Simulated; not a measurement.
# Metal on semiconductor: SiC/AlN/TiC, part 2 of 5

Aim: where the metal's Fermi level sits in the semiconductor's gap in SiC/AlN/TiC, and what the stack passes. The semiconductor is SiC zinc blende(111), undoped, with its far face capped by hydrogen, and the metal is TiC rock salt(111), with AlN wurtzite(0001) between them (whole bilayers). After relaxation the nearest pair at the metal is C–Al at 1.98 Å, along the normal. The common net has a side of 3.13 Å, which strains the semiconductor by +1.1 %, the layer between by +0.0 % and the metal by +2.2 %, against typed lattice constants near PBE's. The first steps treat the bulk crystals alone.

PBE DFT, plane waves, PAW files (the session's first sound run).

So far: The structure; The strained electrode, electrode SiC zinc blende(111).

### 3. The strained electrode, electrode TiC rock salt(111)

System of this step: TiC. The structure is trigonal, space group R-3m (No. 166). The conventional cell has a = 3.130 Å, b = 3.130 Å, c = 7.383 Å, α = 90.00°, β = 90.00°, γ = 120.00°. Ti has 6 C at 2.19 Å nearest. C has 6 Ti at 2.19 Å nearest. Farther neighbours are not listed.

The electrode is held to the junction's net and relaxed along the normal; its spacing is used for the ideal lead layers.

input.yaml

```yaml
crystal:
  lattice:
    - [3.13, 0.0, 0.0]
    - [-1.565, 2.7106595138, 0.0]
    - [0.0, 0.0, 7.3827939681]
  atoms:
    - { symbol: Ti, position: [0.0, 0.0, 0.0] }
    - { symbol: C, position: [0.3333333333, 0.6666666667, 0.1666666667] }
    - { symbol: Ti, position: [0.6666666667, 0.3333333333, 0.3333333333] }
    - { symbol: C, position: [0.0, 0.0, 0.5] }
    - { symbol: Ti, position: [0.3333333333, 0.6666666667, 0.6666666667] }
    - { symbol: C, position: [0.6666666667, 0.3333333333, 0.8333333333] }
kpoints:
  mp_grid: { grid: [12, 12, 4] }
scf:
  occupations: { method: fermi_dirac, width: 0.1 }
  max_iter: 150
hamiltonian:
  xc: pbe
relax:
  f_tol: 0.01
  max_steps: 40
  cell: { fix: [a, b, angles] }
```

The run is started by

```bash
$ dft run input.yaml --threads 4 --pin off --max-ram 16384MiB --backend cpu --events-out ev --progress --plain --runs-dir out
```

Numbers of over 12 decimals in the logs are rounded to 6 here.

Log:

```text
[...]
Crystal: 6 atoms, lattice volume = 62.638 Å³
Basis set: ecut = 420 eV, 1237 PW (Γ), exchange–correlation on 48×48×100 points (8 copies of the dense FFT grid, shifted against one another)
Bands: 30, of which v1, the nominal top of the filled ones, is band 24 counted from 1 (23 counted from 0)
Symmetry: 36 space group operations
[...]
k-points: 69 of 576
[...]
SCF iter   1: F=—  HF=-8256.740983 eV  |F-HF|=—  |Δ(HF+E_count)|=         —  Δρ=3.75e-3  dr2=5.84e-3  ethr=1.77e-3  ⟨swp⟩=4.0  Hψ=7755  notcnv=0
[...]
SCF iter   6: F=-8256.739895 eV  HF=-8256.739895 eV  |F-HF|=2.50e-9  |Δ(HF+E_count)|=   1.52e-9  Δρ=7.40e-6  dr2=2.24e-8  ethr=2.08e-10  ⟨swp⟩=4.0  Hψ=6109  notcnv=0
SCF 1 converged in 6 iterations: F = -8256.739895 eV  dr2 = 2.24e-8
[...]
relax step   1: F+E_penalty+E_count = -8256.73989517 eV  Δ(F+E_penalty+E_count) = +0.000e0 eV  max|allowed force component| = 6.467e-26 eV/Å  Δτ_max = 0.0000 Å  P = -6.208 GPa  Ω = 62.638 Å³  fix = [a, b, alpha, beta, gamma]  reactions: a -10.138, b -10.138 GPa  (6 SCF iters, dr2 threshold 1.00e-7 eV, accepted)
Crystal: 6 atoms, lattice volume = 62.957 Å³
[...]
SCF iter   5: F=-8256.740480 eV  HF=-8256.740480 eV  |F-HF|=2.71e-8  |Δ(HF+E_count)|=   1.63e-7  Δρ=9.61e-6  dr2=5.95e-8  ethr=1.25e-9  ⟨swp⟩=4.0  Hψ=6052  notcnv=0
SCF 2 converged in 5 iterations: F = -8256.740480 eV  dr2 = 5.95e-8
relax step   2: F+E_penalty+E_count = -8256.74047985 eV  Δ(F+E_penalty+E_count) = -5.847e-4 eV  max|allowed force component| = 1.170e-25 eV/Å  Δτ_max = 0.0000 Å  P = -7.349 GPa  Ω = 62.957 Å³  energy of the carried Pulay correction = -5.121e-4 eV  fix = [a, b, alpha, beta, gamma]  reactions: a -10.752, b -10.752 GPa  (5 SCF iters, dr2 threshold 6.00e-7 eV, accepted)
Crystal: 6 atoms, lattice volume = 62.878 Å³
[...]
SCF iter   4: F=-8256.740741 eV  HF=-8256.740741 eV  |F-HF|=1.58e-8  |Δ(HF+E_count)|=   8.53e-8  Δρ=1.05e-5  dr2=4.92e-8  ethr=1.25e-9  ⟨swp⟩=4.0  Hψ=6012  notcnv=0
SCF 3 converged in 4 iterations: F = -8256.740741 eV  dr2 = 4.92e-8
relax step   3: F+E_penalty+E_count = -8256.74074092 eV  Δ(F+E_penalty+E_count) = -2.611e-4 eV  max|allowed force component| = 9.319e-26 eV/Å  Δτ_max = 0.0000 Å  P = -7.070 GPa  Ω = 62.878 Å³  energy of the carried Pulay correction = -3.857e-4 eV  fix = [a, b, alpha, beta, gamma]  reactions: a -10.603, b -10.603 GPa  (4 SCF iters, dr2 threshold 6.00e-7 eV, accepted)
[...]
SCF iter   5: F=-8256.741127 eV  HF=-8256.741127 eV  |F-HF|=3.64e-12  |Δ(HF+E_count)|=  8.73e-11  Δρ=1.29e-7  dr2=8.72e-12  ethr=1.00e-12  ⟨swp⟩=4.0  Hψ=6259  notcnv=0
SCF 4 converged in 5 iterations: F = -8256.741127 eV  dr2 = 8.72e-12
relax step   4: F+E_penalty+E_count = -8256.74112725 eV  Δ(F+E_penalty+E_count) = -3.863e-4 eV  max|allowed force component| = 1.002e-25 eV/Å  Δτ_max = 0.0000 Å  P = -7.062 GPa  Ω = 62.878 Å³  fix = [a, b, alpha, beta, gamma]  reactions: a -10.599, b -10.599 GPa  stress off target by 1.19e-2 GPa on what of the cell is left free  SCF on the basis re-selected at this cell (its energy is not comparable with the rows above)  (5 SCF iters)
[...]
SCF converged after 5 iterations
Free energy (F): -8256.741127 eV
[...]
Internal energy: -8256.709749 eV  (E = F + TS)
E sigma→0 (E₀):  -8256.725438 eV
Entropy (-TS):   -0.031378 eV (-5.230 meV/atom)
Fermi energy:    14.198090 eV
[...]
--- Stress (GPa, compression-positive) ---
      -10.599467       0.000000      -0.000000
       -0.000000     -10.599467       0.000000
       -0.000000       0.000000       0.011878
  P = ⅓ Tr σ = -7.0624 GPa (-70.624 kbar)
--- Relaxed structure (3 steps of the walk, 3 accepted, 1 SCFs on fresh bases) ---
[...]
cell:  # Å, volume = 62.8780 Å³
    - [3.130000, 0, 0]
    - [-1.565000, 2.710660, 0]
    - [0, 0, 7.411047]
  atoms:
    - { symbol: Ti, position: [0, 0, 0] }
    - { symbol: C, position: [0.333333, 0.666667, 0.166667] }
    - { symbol: Ti, position: [0.666667, 0.333333, 0.333333] }
    - { symbol: C, position: [0, 0, 0.500000] }
    - { symbol: Ti, position: [0.333333, 0.666667, 0.666667] }
    - { symbol: C, position: [0.666667, 0.333333, 0.833333] }
```

Elapsed: 4.8 s, on 4 threads of Arm Neoverse V2, shared host; peak memory 0.43 GiB; 18 s of CPU time.

Step by step:

```tsv
step	energy less that of the first step (eV)	largest force component (eV/Å)	pressure (GPa)	volume (Å³)
1	0.0000	0.0000	-6.21	62.64
2	-0.0006	0.0000	-7.35	62.96
3	-0.0008	0.0000	-7.07	62.88
4*	-0.0012	0.0000	-7.06	62.88
```

Relaxation steps marked * repeat the geometry before them on a plane-wave basis chosen anew for their cell, so energy and pressure can jump there.

Forces are held to the 36 operations that the run works with; a distortion that breaks them can't arise in this run.

```tsv
conventional cell, symmetrised	before	after	change
a (Å)	3.130	3.130	-0.0 %
b (Å)	3.130	3.130	-0.0 %
c (Å)	7.383	7.411	+0.4 %
volume (Å³/atom)	10.44	10.48	+0.4 %
```

Final coordinates:

```xyz
6
Lattice="3.1300 0.0000 0.0000 -1.5650 2.7107 0.0000 0.0000 0.0000 7.4110" Properties=species:S:1:pos:R:3 pbc="T T T"
Ti    0.0000    0.0000    0.0000
C     0.0000    1.8071    1.2352
Ti    1.5650    0.9036    2.4703
C     0.0000    0.0000    3.7055
Ti    0.0000    1.8071    4.9407
C     1.5650    0.9036    6.1759
```

This step gave:

| Item | Value |
| --- | --- |
| free energy | -8256.7411 eV |
| Fermi energy | 14.20 eV |
| pressure | -7.062 GPa |

### 4. Relaxing the interfaces

System of this step: SiC/AlN/TiC. The cell holds 20 atoms: 6 C, 3 Si, 4 N, 4 Al, 2 Ti and 1 H. Cell: a = 3.130 Å, b = 3.130 Å, c = 38.582 Å, α = 90.0°, β = 90.0°, γ = 120.0°. Vacuum lies along c.

The bonds at the contact set its dipole, and with it the barrier heights, so the interface is relaxed first in a short slab. The dipole correction removes the field between the unlike outer faces.

input.yaml

```yaml
crystal:
  lattice:
    - [3.13, 0.0, 0.0]
    - [-1.565, 2.7106595138, 0.0]
    - [0.0, 0.0, 38.5817363604]
  atoms:
    - { symbol: C, position: [0.0, 0.0, 0.2073519949] }
    - { symbol: Si, position: [0.33333333, 0.66666667, 0.2236162065] }
    - { symbol: C, position: [0.33333333, 0.66666667, 0.2724088413] }
    - { symbol: Si, position: [0.66666667, 0.33333333, 0.2886730529] }
    - { symbol: C, position: [0.66666667, 0.33333333, 0.3374656876] }
    - { symbol: Si, position: [0.0, 0.0, 0.3537298992] }
    - { symbol: "N", position: [0.0, 0.0, 0.402198428] }
    - { symbol: Al, position: [0.33333333, 0.66666667, 0.4175518065] }
    - { symbol: "N", position: [0.33333333, 0.66666667, 0.4672551164] }
    - { symbol: Al, position: [0.0, 0.0, 0.4826084949] }
    - { symbol: "N", position: [0.0, 0.0, 0.5323118048] }
    - { symbol: Al, position: [0.33333333, 0.66666667, 0.5476651833] }
    - { symbol: "N", position: [0.33333333, 0.66666667, 0.5973684932] }
    - { symbol: Al, position: [0.0, 0.0, 0.6127218717] }
    - { symbol: C, position: [0.0, 0.0, 0.6650782504] }
    - { symbol: Ti, position: [0.33333333, 0.66666667, 0.6969706891] }
    - { symbol: C, position: [0.66666667, 0.33333333, 0.7288631278] }
    - { symbol: Ti, position: [0.0, 0.0, 0.7607555664] }
    - { symbol: C, position: [0.33333333, 0.66666667, 0.7926480051] }
    - { symbol: H, position: [0.0, 0.0, 0.1788410956] }
kpoints:
  mp_grid: { grid: [8, 8, 1] }
scf:
  occupations: { method: fermi_dirac, width: 0.1 }
  max_iter: 150
hamiltonian:
  xc: pbe
efield:
  axis: 3
  dipole_correction: true
relax:
  f_tol: 0.04
  max_steps: 60
output:
  forces: true
```

Log:

```text
[...]
Crystal: 20 atoms, lattice volume = 327.342 Å³
Basis set: ecut = 420 eV, 6357 PW (Γ), exchange–correlation on 48×48×540 points (8 copies of the dense FFT grid, shifted against one another)
Bands: 67, of which v1, the nominal top of the filled ones, is band 47 counted from 1 (46 counted from 0)
Symmetry: 6 space group operations
[...]
k-points: 10 of 64 (time reversal used)
[...]
SCF iter   1: F=—  HF=-12123.043817 eV  |F-HF|=—  |Δ(HF+E_count)|=         —  Δρ=6.48e-3  dr2=5.55e0  ethr=1.77e-3  p=-0.182 e·Å  D=-1.01e-1 V/Å  ΔV_dip=3.89 eV  dr2_dipole=4.20e0  V_vac-E_F(+/−)=6.76/2.88 eV  ⟨swp⟩=9.4  Hψ=3828  notcnv=0  defer=28
efield: sawtooth ramp at fractional position 0.9357 (placed from the atoms, in the widest stretch of the axis that holds none; the zero of the levels goes with the place), width 0.1000; the density the first Hamiltonian is built on has a dipole p = -0.182 e·Å; the dipole correction subtracts the counter field D = -1.01e-1 V/Å, which shifts the + side's vacuum level by +3.89 eV against the − side's; the planar-averaged density in the ramp window peaks in size at 1.0e-4 e/Å³
[...]
SCF iter   2: F=—  HF=-12137.097606 eV  |F-HF|=—  |Δ(HF+E_count)|=    1.41e1  Δρ=8.26e-2  dr2=2.72e3  ethr=1.77e-3  p=-0.310 e·Å  D=-1.71e-1 V/Å  ΔV_dip=6.60 eV  dr2_dipole=2.19e3  V_vac-E_F(+/−)=8.32/1.72 eV  ⟨swp⟩=7.0  Hψ=1456  notcnv=0  defer=78  recentre
[...]
SCF iter  11: F=-12122.858153 eV  HF=-12122.858160 eV  |F-HF|=7.32e-6  |Δ(HF+E_count)|=   1.12e-5  Δρ=2.22e-5  dr2=8.02e-6  ethr=4.30e-8  p=-0.203 e·Å  D=-1.12e-1 V/Å  ΔV_dip=4.33 eV  dr2_dipole=1.67e-7  V_vac-E_F(+/−)=6.68/2.34 eV  ⟨swp⟩=3.6  Hψ=2414  notcnv=0
SCF 1 converged in 11 iterations: F = -12122.858153 eV  dr2 = 8.02e-6
[...]
relax step   1: F+E_penalty+E_count = -12122.85815285 eV  Δ(F+E_penalty+E_count) = +0.000e0 eV  max|allowed force component| = 1.848e0 eV/Å  Δτ_max = 0.0000 Å  (11 SCF iters, dr2 threshold 4.00e-5 eV, accepted)
[...]
SCF iter   1: F=—  HF=-12123.387170 eV  |F-HF|=—  |Δ(HF+E_count)|=         —  Δρ=1.12e-2  dr2=1.30e0  ethr=1.40e-3  p=-0.203 e·Å  D=-1.12e-1 V/Å  ΔV_dip=4.33 eV  dr2_dipole=4.62e-1  V_vac-E_F(+/−)=6.84/2.51 eV  ⟨swp⟩=1.0  Hψ=2314  notcnv=0  defer=61
efield: sawtooth ramp at fractional position 0.9357 (handed on by an earlier solve), width 0.1000; the density the first Hamiltonian is built on has a dipole p = -0.203 e·Å; the dipole correction subtracts the counter field D = -1.12e-1 V/Å, which shifts the + side's vacuum level by +4.33 eV against the − side's; the planar-averaged density in the ramp window peaks in size at 1.8e-6 e/Å³
[...]
SCF iter   2: F=—  HF=-12123.339349 eV  |F-HF|=—  |Δ(HF+E_count)|=   4.78e-2  Δρ=8.01e-3  dr2=9.59e-1  ethr=1.40e-3  p=-0.266 e·Å  D=-1.47e-1 V/Å  ΔV_dip=5.67 eV  dr2_dipole=2.81e-1  V_vac-E_F(+/−)=6.67/1.00 eV  ⟨swp⟩=4.4  Hψ=1581  notcnv=0  defer=69
[...]
SCF iter   7: F=-12123.254082 eV  HF=-12123.254096 eV  |F-HF|=1.39e-5  |Δ(HF+E_count)|=   2.93e-5  Δρ=7.47e-5  dr2=2.37e-5  ethr=1.08e-7  p=-0.216 e·Å  D=-1.19e-1 V/Å  ΔV_dip=4.60 eV  dr2_dipole=2.83e-6  V_vac-E_F(+/−)=6.70/2.11 eV  ⟨swp⟩=3.6  Hψ=2579  notcnv=0
SCF 2 converged in 7 iterations: F = -12123.254082 eV  dr2 = 2.37e-5
relax step   2: F+E_penalty+E_count = -12123.25408163 eV  Δ(F+E_penalty+E_count) = -3.959e-1 eV  max|allowed force component| = 8.095e-1 eV/Å  Δτ_max = 0.1109 Å  (7 SCF iters, dr2 threshold 1.00e-4 eV, accepted)
[...]
SCF iter   7: F=-12123.368690 eV  HF=-12123.368693 eV  |F-HF|=2.59e-6  |Δ(HF+E_count)|=   2.21e-5  Δρ=3.53e-5  dr2=5.24e-6  ethr=4.40e-8  p=-0.221 e·Å  D=-1.22e-1 V/Å  ΔV_dip=4.71 eV  dr2_dipole=3.86e-7  V_vac-E_F(+/−)=6.72/2.01 eV  ⟨swp⟩=5.0  Hψ=2192  notcnv=0
SCF 3 converged in 7 iterations: F = -12123.368690 eV  dr2 = 5.24e-6
relax step   3: F+E_penalty+E_count = -12123.36869007 eV  Δ(F+E_penalty+E_count) = -1.146e-1 eV  max|allowed force component| = 3.789e-1 eV/Å  Δτ_max = 0.1524 Å  (7 SCF iters, dr2 threshold 4.10e-5 eV, accepted)
[...]
relax step   4: F+E_penalty+E_count = -12123.37390174 eV  Δ(F+E_penalty+E_count) = -5.212e-3 eV  max|allowed force component| = 3.976e-1 eV/Å  Δτ_max = 0.0416 Å  (6 SCF iters, dr2 threshold 2.76e-5 eV, accepted)
[...]
relax step   5: F+E_penalty+E_count = -12123.38719662 eV  Δ(F+E_penalty+E_count) = -1.329e-2 eV  max|allowed force component| = 1.187e-1 eV/Å  Δτ_max = 0.0312 Å  (5 SCF iters, dr2 threshold 3.46e-5 eV, accepted)
SCF iter   1: F=—  HF=-12123.388703 eV  |F-HF|=—  |Δ(HF+E_count)|=         —  Δρ=7.48e-4  dr2=7.05e-3  ethr=2.33e-5  p=-0.219 e·Å  D=-1.21e-1 V/Å  ΔV_dip=4.67 eV  dr2_dipole=1.35e-3  V_vac-E_F(+/−)=6.68/2.00 eV  ⟨swp⟩=2.7  Hψ=1295  notcnv=0  defer=67
[...]
SCF iter   7: F=-12123.388058 eV  HF=-12123.388058 eV  |F-HF|=9.14e-8  |Δ(HF+E_count)|=   2.80e-7  Δρ=4.53e-6  dr2=5.40e-8  ethr=1.08e-10  p=-0.219 e·Å  D=-1.21e-1 V/Å  ΔV_dip=4.66 eV  dr2_dipole=4.44e-9  V_vac-E_F(+/−)=6.68/2.02 eV  ⟨swp⟩=5.9  Hψ=2503  notcnv=0
SCF 6 converged in 7 iterations: F = -12123.388058 eV  dr2 = 5.40e-8
relax step   6: F+E_penalty+E_count = -12123.38805823 eV  Δ(F+E_penalty+E_count) = -8.616e-4 eV  max|allowed force component| = 2.578e-2 eV/Å  Δτ_max = 0.0041 Å  (7 SCF iters, accepted)
SCF converged after 7 iterations
Free energy (F): -12123.388058 eV
[...]
Internal energy: -12123.273395 eV  (E = F + TS)
E sigma→0 (E₀):  -12123.330726 eV
Entropy (-TS):   -0.114664 eV (-5.733 meV/atom)
Fermi energy:    4.999400 eV
Dipole field:    D = -0.120871 V/Å  (p = -0.218656 e·Å, saw-weighted, corrected)
Work function:   Φ+ = 6.6791 eV   Φ− = 2.0155 eV
Levels:          The Fermi level and band energies are counted from a zero that moves with the ramp; work functions are not
[...]
--- Forces (eV/Å), atoms counted from 1 ---
  atom   1  C      0.00000000     0.00000000     0.00098511
  atom   2  Si     0.00000000    -0.00000000     0.00014820
  atom   3  C      0.00000000     0.00000000    -0.00621801
  atom   4  Si     0.00000000    -0.00000000     0.00993392
  atom   5  C     -0.00000000     0.00000000    -0.00308577
  atom   6  Si     0.00000000    -0.00000000    -0.02056771
  atom   7  N     -0.00000000     0.00000000     0.02578200
  atom   8  Al     0.00000000    -0.00000000    -0.01311679
  atom   9  N      0.00000000    -0.00000000    -0.00220725
  atom  10  Al     0.00000000     0.00000000     0.00983504
  atom  11  N     -0.00000000     0.00000000    -0.01026535
  atom  12  Al     0.00000000    -0.00000000     0.01294288
  atom  13  N     -0.00000000     0.00000000    -0.01669770
  atom  14  Al     0.00000000     0.00000000     0.02325666
  atom  15  C     -0.00000000    -0.00000000    -0.00468422
  atom  16  Ti     0.00000000    -0.00000000    -0.00235189
  atom  17  C      0.00000000     0.00000000     0.00274045
  atom  18  Ti     0.00000000     0.00000000    -0.00443434
  atom  19  C      0.00000000     0.00000000     0.00022394
  atom  20  H      0.00000000    -0.00000000    -0.00216271
  max |Σ_I F_I| component: 5.65e-5 eV/Å
--- Relaxed structure (6 steps of the walk, 6 accepted, 0 SCFs on fresh bases) ---
  F+E_penalty+E_count = -12123.38805823 eV   max|allowed force component| = 2.578e-2 eV/Å
  atoms:
    - { symbol: C, position: [-8.197073006216746e-17, 5.134781482687502e-17, 0.208773] }
    - { symbol: Si, position: [0.333333, 0.666667, 0.223974] }
    - { symbol: C, position: [0.333333, 0.666667, 0.273230] }
    - { symbol: Si, position: [0.666667, 0.333333, 0.289021] }
    - { symbol: C, position: [0.666667, 0.333333, 0.338641] }
    - { symbol: Si, position: [-8.333302148656577e-17, 5.134781482687521e-17, 0.353657] }
    - { symbol: N, position: [-8.475106152148118e-17, 5.1347814826875055e-17, 0.400571] }
    - { symbol: Al, position: [0.333333, 0.666667, 0.418006] }
    - { symbol: N, position: [0.333333, 0.666667, 0.466285] }
    - { symbol: Al, position: [-8.218522019610061e-17, 5.134781482687501e-17, 0.483794] }
    - { symbol: N, position: [-8.34787294192814e-17, 5.1347814826875184e-17, 0.532079] }
    - { symbol: Al, position: [0.333333, 0.666667, 0.549560] }
    - { symbol: N, position: [0.333333, 0.666667, 0.597903] }
    - { symbol: Al, position: [-8.065305949193725e-17, 5.1347814826875486e-17, 0.615587] }
    - { symbol: C, position: [-8.162532268111875e-17, 5.134781482687576e-17, 0.666877] }
    - { symbol: Ti, position: [0.333333, 0.666667, 0.693187] }
    - { symbol: C, position: [0.666667, 0.333333, 0.728341] }
    - { symbol: Ti, position: [-8.430050918250738e-17, 5.13478148268704e-17, 0.759622] }
    - { symbol: C, position: [0.333333, 0.666667, 0.786888] }
    - { symbol: H, position: [-8.212860464562849e-17, 5.134781482687507e-17, 0.180089] }
```

Elapsed: 24 s, on 4 threads; peak memory 0.89 GiB.

This run has no spin polarisation although its electron count is odd.

Step by step:

```tsv
step	energy less that of the first step (eV)	largest force component (eV/Å)
1	0.0000	1.8475
2	-0.3959	0.8095
3	-0.5105	0.3789
4	-0.5157	0.3976
5	-0.5290	0.1187
6	-0.5299	0.0258
```

The run keeps the 6 symmetry operations that it works with, so distortions that break them were not tested.

The atoms that moved most (Å):

```tsv
atom	dx	dy	dz	length
C19	0.000	0.000	-0.222	0.222
Ti16	0.000	0.000	-0.146	0.146
Al14	0.000	0.000	0.111	0.111
Al12	0.000	0.000	0.073	0.073
C15	0.000	0.000	0.069	0.069
N7	0.000	0.000	-0.063	0.063
C1	0.000	0.000	0.055	0.055
H20	0.000	0.000	0.048	0.048
```

The relaxed structure:

```cif
data_structure
_symmetry_space_group_name_H-M 'P 1'
_symmetry_Int_Tables_number 1
_cell_length_a 3.1300
_cell_length_b 3.1300
_cell_length_c 38.5817
_cell_angle_alpha 90.000
_cell_angle_beta 90.000
_cell_angle_gamma 120.000
_cell_volume 327.34
loop_
_atom_site_label
_atom_site_type_symbol
_atom_site_fract_x
_atom_site_fract_y
_atom_site_fract_z
_atom_site_occupancy
C1 C 0.00000 0.00000 0.20877 1
Si2 Si 0.33333 0.66667 0.22397 1
C3 C 0.33333 0.66667 0.27323 1
Si4 Si 0.66667 0.33333 0.28902 1
C5 C 0.66667 0.33333 0.33864 1
Si6 Si 0.00000 0.00000 0.35366 1
N7 N 0.00000 0.00000 0.40057 1
Al8 Al 0.33333 0.66667 0.41801 1
N9 N 0.33333 0.66667 0.46628 1
Al10 Al 0.00000 0.00000 0.48379 1
N11 N 0.00000 0.00000 0.53208 1
Al12 Al 0.33333 0.66667 0.54956 1
N13 N 0.33333 0.66667 0.59790 1
Al14 Al 0.00000 0.00000 0.61559 1
C15 C 0.00000 0.00000 0.66688 1
Ti16 Ti 0.33333 0.66667 0.69319 1
C17 C 0.66667 0.33333 0.72834 1
Ti18 Ti 0.00000 0.00000 0.75962 1
C19 C 0.33333 0.66667 0.78689 1
H20 H 0.00000 0.00000 0.18009 1
```

This step gave:

```
free energy               : -12123.3881 eV
Fermi energy              : 4.999 eV
work function, upper face : 6.679 eV
work function, lower face : 2.015 eV
dipole moment             : -0.2187 e·Å
dipole field              : -0.1209 V/Å
```

The largest force component on a free atom ends at 0.026 eV/Å. The work functions of the outer faces are 2.02 and 6.68 eV.

(Continued in part 3 of 5.)

[Logs are printed without paths, hosts, clocks, repeated set-up lines and the standing remarks that a program may print on its own settings, such as how far it seeks lower states.]

[Hosts, paths, dates, database ids (printed as entryN), source tags and the programs' standing remarks are cut or masked in the printed files.]
